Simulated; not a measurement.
## How Pd(110) screens a field

Aim: image plane and induced charge of Pd(110).

Method: plane-wave DFT, LDA, built-in PAW.

Most raw output is cut from this account.

### 1. The starting structure

The cell holds 7 atoms: 7 Pd. Cell: a = 3.890 Å, b = 2.751 Å, c = 26.252 Å, α = 90.0°, β = 90.0°, γ = 90.0°. Vacuum lies along c.

### 2. Single point, field 0

A sawtooth potential applies the field, turning back in the middle of the vacuum. With the dipole correction the typed value is the field outside the slab. The induced dipole is small, so the SCF threshold is tight.

Contents of input.yaml:

```yaml
crystal:
  lattice:
    - [3.89, 0.0, 0.0]
    - [0.0, 2.7506453788, 0.0]
    - [0.0, 0.0, 26.2519361364]
  atoms:
    - { symbol: Pd, position: [0.0, 0.0, 0.3428318564] }
    - { symbol: Pd, position: [0.5, 0.5, 0.3952212376] }
    - { symbol: Pd, position: [0.0, 0.0, 0.4476106188] }
    - { symbol: Pd, position: [0.5, 0.5, 0.5] }
    - { symbol: Pd, position: [0.0, 0.0, 0.5523893812] }
    - { symbol: Pd, position: [0.5, 0.5, 0.6047787624] }
    - { symbol: Pd, position: [0.0, 0.0, 0.6571681436] }
kpoints:
  mp_grid: { grid: [14, 18, 1] }
hamiltonian:
  xc: lda
scf:
  occupations: { method: fermi_dirac, width: 0.1 }
  convergence: { dr2_threshold: 1.0e-10 }
efield:
  axis: 3
  dipole_correction: true
  ramp_position: 0.97
  ramp_width: 0.06
  amplitude: 0
output:
  forces: true
  write_potential: true
  write_density: true
  volumetric_format: npy
```

The run is started by

```console
> dft run input.yaml --threads 4 --pin off --max-ram 6144MiB --backend cpu --events-out ev --progress --plain --runs-dir out
```

Elapsed: 17 s, on 4 threads of AMD EPYC 9R45, shared host; peak memory 1.5 GiB; 65 s of CPU time.

This step gave:

* energy at zero smearing: -47908.8835 eV
* work function, upper face: 5.236 eV
* dipole along the normal: -2.57e-8 e·Å

Running mean over 1.375 Å of the planar mean; the ramp of the sawtooth is left out. Table of electron's electrostatic potential energy less the Fermi level by z:

```tsv
z (Å)	electron's electrostatic potential energy less the Fermi level (eV)
3.5	5.24
4.0	5.24
4.5	5.24
5.0	5.24
5.5	5.23
6.0	5.22
6.5	5.17
7.0	5.00
7.5	4.23
8.0	1.34
8.5	-3.53
9.0	-6.98
9.5	-7.98
10.0	-8.20
10.5	-8.34
11.0	-8.41
11.5	-8.44
12.0	-8.45
12.5	-8.45
13.0	-8.45
13.5	-8.45
14.0	-8.45
14.5	-8.45
15.0	-8.43
15.5	-8.38
16.0	-8.27
16.5	-8.11
17.0	-7.69
17.5	-5.64
18.0	-1.06
18.5	3.13
19.0	4.75
19.5	5.11
20.0	5.20
20.5	5.23
21.0	5.23
21.5	5.24
22.0	5.24
22.5	5.24
23.0	5.24
```

Force by atom:

```tsv
atom	x (eV/Å)	y (eV/Å)	z (eV/Å)	size
Pd1	0.000	0.000	0.944	0.944
Pd2	0.000	0.000	-0.376	0.376
Pd3	0.000	0.000	-0.072	0.072
Pd4	0.000	0.000	0.000	0.000
Pd5	0.000	0.000	0.072	0.072
Pd6	0.000	0.000	0.376	0.376
Pd7	0.000	0.000	-0.944	0.944
```

The work function of the upper face is 5.24 eV.

### 3. Single point, field 0.05 V/Å

input.yaml, as its differences from that of step 2:

```diff
@@ -25,3 +25,3 @@
   ramp_width: 0.06
-  amplitude: 0
+  amplitude: 0.05
 output:
```

The job ended after 20 s (4 threads; peak memory 1.5 GiB).

The dipole is 0.0326 e·Å.

### 4. Atoms held, field -0.05 V/Å

input.yaml, as its differences from that of step 3:

```diff
@@ -25,3 +25,3 @@
   ramp_width: 0.06
-  amplitude: 0.05
+  amplitude: -0.05
 output:
```

Elapsed: 20 s, on 4 threads; peak memory 1.4 GiB; 78 s of CPU time.

The dipole is -0.0326 e·Å.

### 5. Atoms held, field 0.1 V/Å

input.yaml, as its differences from that of step 4:

```diff
@@ -25,3 +25,3 @@
   ramp_width: 0.06
-  amplitude: -0.05
+  amplitude: 0.1
 output:
```

Run time: 20 s. Hardware: 4 threads; peak memory 1.5 GiB.

The dipole is 0.0652 e·Å.

### 6. Single point, field -0.1 V/Å

input.yaml, as its differences from that of step 5:

```diff
@@ -25,3 +25,3 @@
   ramp_width: 0.06
-  amplitude: 0.1
+  amplitude: -0.1
 output:
```

It took 20 s on 4 threads; peak memory 1.5 GiB; 78 s of CPU time.

The dipole is -0.0652 e·Å.

### 7. Atoms held, field 0.2 V/Å

input.yaml, as its differences from that of step 6:

```diff
@@ -25,3 +25,3 @@
   ramp_width: 0.06
-  amplitude: -0.1
+  amplitude: 0.2
 output:
```

The job ended after 19 s (4 threads; peak memory 1.5 GiB).

The dipole is 0.130 e·Å.

### 8. Single point, field -0.2 V/Å

input.yaml, as its differences from that of step 7:

```diff
@@ -25,3 +25,3 @@
   ramp_width: 0.06
-  amplitude: 0.2
+  amplitude: -0.2
 output:
```

Wall time 20 s (4 threads); peak memory 1.5 GiB; 78 s of CPU time.

The dipole is -0.130 e·Å.

### 9. Atoms held, field 0.4 V/Å

input.yaml, as its differences from that of step 8:

```diff
@@ -25,3 +25,3 @@
   ramp_width: 0.06
-  amplitude: -0.2
+  amplitude: 0.4
 output:
@@ -31 +31,2 @@
   volumetric_format: npy
+  elf: true
```

Run time: 20 s. Hardware: 4 threads; peak memory 1.4 GiB; 79 s of CPU time.

Running mean over 1.375 Å of the planar mean, with the applied field; the ramp of the sawtooth is left out. Electron's electrostatic potential energy less the Fermi level against z:

```tsv
z (Å)	electron's electrostatic potential energy less the Fermi level (eV)
3.5	3.61
4.0	3.81
4.5	4.01
5.0	4.21
5.5	4.40
6.0	4.59
6.5	4.73
7.0	4.72
7.5	4.09
8.0	1.29
8.5	-3.54
9.0	-6.98
9.5	-7.98
10.0	-8.20
10.5	-8.34
11.0	-8.41
11.5	-8.44
12.0	-8.45
12.5	-8.45
13.0	-8.45
13.5	-8.45
14.0	-8.46
14.5	-8.45
15.0	-8.43
15.5	-8.38
16.0	-8.27
16.5	-8.11
17.0	-7.69
17.5	-5.64
18.0	-1.03
18.5	3.23
19.0	4.97
19.5	5.50
20.0	5.77
20.5	5.99
21.0	6.20
21.5	6.40
22.0	6.60
22.5	6.80
23.0	7.00
```

The dipole is 0.261 e·Å.

### 10. The response

This step: plane-wave DFT, LDA, built-in PAW; screening of a field by a metal slab.

The dipoles give the slope, and the difference of two potentials shows where the field is screened.

Numbers from this step:

```
equivalent conductor thickness p/(ε₀AE)      : 11.03 Å
distance between the outer atoms             : 8.252 Å
inner field over outer field                 : -0.006379
image plane, upper face                      : 1.316 Å
induced electrons on the upper face over ε₀E : -1.014
image plane, lower face                      : 1.316 Å
induced electrons on the lower face over ε₀E : 1.014
```

Table of dipole of the cell by applied field:

```tsv
applied field (V/Å)	dipole of the cell (e·Å)
-0.200	-0.130
-0.100	-0.0652
-0.050	-0.0326
0.000	0
0.050	0.0326
0.100	0.0652
0.200	0.130
0.400	0.261
```

Local field over the applied field, running mean. From the potentials at -0.05 and 0.05 V/Å; running mean over 1.375 Å. Local field over applied field against z:

z (Å), local field over applied field and a bar from the least value:
```
      4.5      0.999 ##############################
      5.0      0.996 ##############################
      5.5      0.989 ##############################
      6.0      0.969 #############################
      6.5      0.920 ############################
      7.0      0.810 ########################
      7.5      0.602 ##################
      8.0      0.328 ##########
      8.5      0.106 ###
      9.0      0.003 
      9.5     -0.008 
     10.0      0.000 
     10.5      0.005 
     11.0      0.006 
     11.5      0.006 
     12.0      0.004 
     12.5     -0.003 
     13.0     -0.008 
     13.5     -0.006 
     14.0      0.001 
     14.5      0.006 
     15.0      0.006 
     15.5      0.006 
     16.0      0.003 
     16.5     -0.005 
     17.0     -0.008 
     17.5      0.036 #
     18.0      0.205 ######
     18.5      0.465 ##############
     19.0      0.718 ######################
     19.5      0.874 ##########################
     20.0      0.950 #############################
     20.5      0.981 #############################
     21.0      0.993 ##############################
     21.5      0.998 ##############################
     22.0      0.999 ##############################
```

The induced electron density oscillates, so the rows of the table below give means over windows of 0.5 Å about each position, cut where the curve ends. Its maxima inside the range that stand out by 2 % of the span (Å: e/Å³ per V/Å): 8.02: 0.00416, 9.04: 5.4e-4, 10.65: 1.0e-4, 11.81: 1.6e-4, 12.40: 2.1e-4, 14.15: 4.0e-5, 14.88: 1.3e-4, 16.92: 3.1e-4, 17.50: -3.0e-5. Its minima: 8.75: 3.0e-5, 9.33: -3.1e-4, 11.52: -1.3e-4, 12.11: -4.0e-5, 13.86: -2.1e-4, 14.44: -1.6e-4, 15.61: -1.0e-4, 17.21: -5.4e-4, 18.23: -0.00416.

Electrons, planar mean, per unit field. The induced electron density by z; means over each step:

```tsv
z (Å)	induced electron density (e/Å³ per V/Å)
4.5	1.2e-5
5.0	3.4e-5
5.5	1.0e-4
6.0	2.7e-4
6.5	6.8e-4
7.0	0.00155
7.5	0.00296
8.0	0.00391
8.5	0.00150
9.0	2.8e-4
9.5	-1.8e-4
10.0	-1.4e-4
10.5	3.3e-5
11.0	6.6e-7
11.5	-4.4e-5
12.0	4.3e-5
12.5	1.5e-4
13.0	3.4e-5
13.5	-1.0e-4
14.0	-9.3e-5
14.5	-4.4e-5
15.0	5.9e-5
15.5	-4.5e-5
16.0	4.8e-5
16.5	1.7e-4
17.0	7.3e-6
17.5	-4.6e-4
18.0	-0.00312
18.5	-0.00366
19.0	-0.00222
19.5	-0.00104
20.0	-4.4e-4
20.5	-1.6e-4
21.0	-5.9e-5
21.5	-2.1e-5
22.0	-7.4e-6
```

By hand: between -0.05 and 0.05 V/Å the dipole changes by 0.06521 e·Å, a slope of 0.6521 e·Å²/V. A perfect conductor of thickness t has p = ε₀AEt, so t = 180.95 × 0.6521 / 10.700 = 11.03 Å (e/ε₀ = 180.95 V·Å, A in Å²). Less the 8.25 Å between the outer atoms, and halved, that puts each image plane 1.39 Å out.

The induced dipole is that of a conductor 11.03 Å thick.

### 11. A changed input

This step: plane-wave DFT, LDA, built-in PAW.

A run with a changed input: it repeats the earlier run at 0.05 V/Å with efield.amplitude from 0.05 to 0.1 and efield.dipole_correction from true to false.

input.yaml, as its differences from that of step 9:

```diff
@@ -22,6 +22,6 @@
   axis: 3
-  dipole_correction: true
+  dipole_correction: false
   ramp_position: 0.97
   ramp_width: 0.06
-  amplitude: 0.4
+  amplitude: 0.1
 output:
@@ -31,2 +31 @@
   volumetric_format: npy
-  elf: true
```

Run time: 17 s. Hardware: 4 threads; peak memory 1.5 GiB; 69 s of CPU time.

```tsv
quantity	this run	earlier run	difference
dipole along the normal (e·Å)	0.1125	0.03261	0.080
```

The applied field differs, and the slope found earlier predicts a dipole of 0.0652 e·Å; this run gives 0.112 e·Å, 0.047 e·Å more.

With the dipole correction off, the periodic images add a field of their own to the typed one.

These numbers are not those of the isolated slab.

### 12. Varying the input

An input spoilt on purpose, to show how the run answers: it repeats the earlier run at 0.05 V/Å with basis.ecutrho_ratio to 2, and scf.max_iter set to 100.

input.yaml, as its differences from that of step 11:

```diff
@@ -20,8 +20,9 @@
   convergence: { dr2_threshold: 1.0e-10 }
+  max_iter: 100
 efield:
   axis: 3
-  dipole_correction: false
+  dipole_correction: true
   ramp_position: 0.97
   ramp_width: 0.06
-  amplitude: 0.1
+  amplitude: 0.05
 output:
@@ -31 +32,3 @@
   volumetric_format: npy
+basis:
+  ecutrho_ratio: 2
```

Run time: 20 s. Hardware: 4 threads; peak memory 1.4 GiB.

```tsv
quantity	this run	earlier run	difference
dipole along the normal (e·Å)	0.03260	0.03261	-1.1e-5
```

The dipole moves by under 0.5 % or 5e-5 e·Å.

With this change the program also warns of density in the ramp of the sawtooth; these numbers are not the system's.

### 13. Summary of results

```json
{"work function": "5.24 eV", "image plane, upper face": "1.32 Å", "induced electrons on the upper face over ε₀E": "-1.01", "equivalent conductor thickness p/(ε₀AE)": "11.0 Å", "inner field over outer field": "-0.00638"}
```

The induced charge has its centre 1.32 Å outside the outermost atoms; this is the plane from which a capacitor's gap or an image potential counts. The equivalent conductor thickness exceeds the distance between the outer atoms by 2.78 Å, about the sum of the two image-plane distances. In the middle of the slab the field is screened to under 2 % of its outer value. The atoms are held at bulk positions with the tabulated experimental lattice constant.

[Logs are printed without paths, hosts, clocks, repeated set-up lines and the standing remarks that a program may print on its own settings, such as how far it seeks lower states.]

[Hosts, paths, dates, database ids (printed as entryN), source tags and the programs' standing remarks are cut or masked in the printed files.]

[Maps of the electrostatic potential energy from the program leave out the sawtooth potential of an applied field or a dipole correction, so their vacuum need not be flat; planar profiles and work functions include it.]
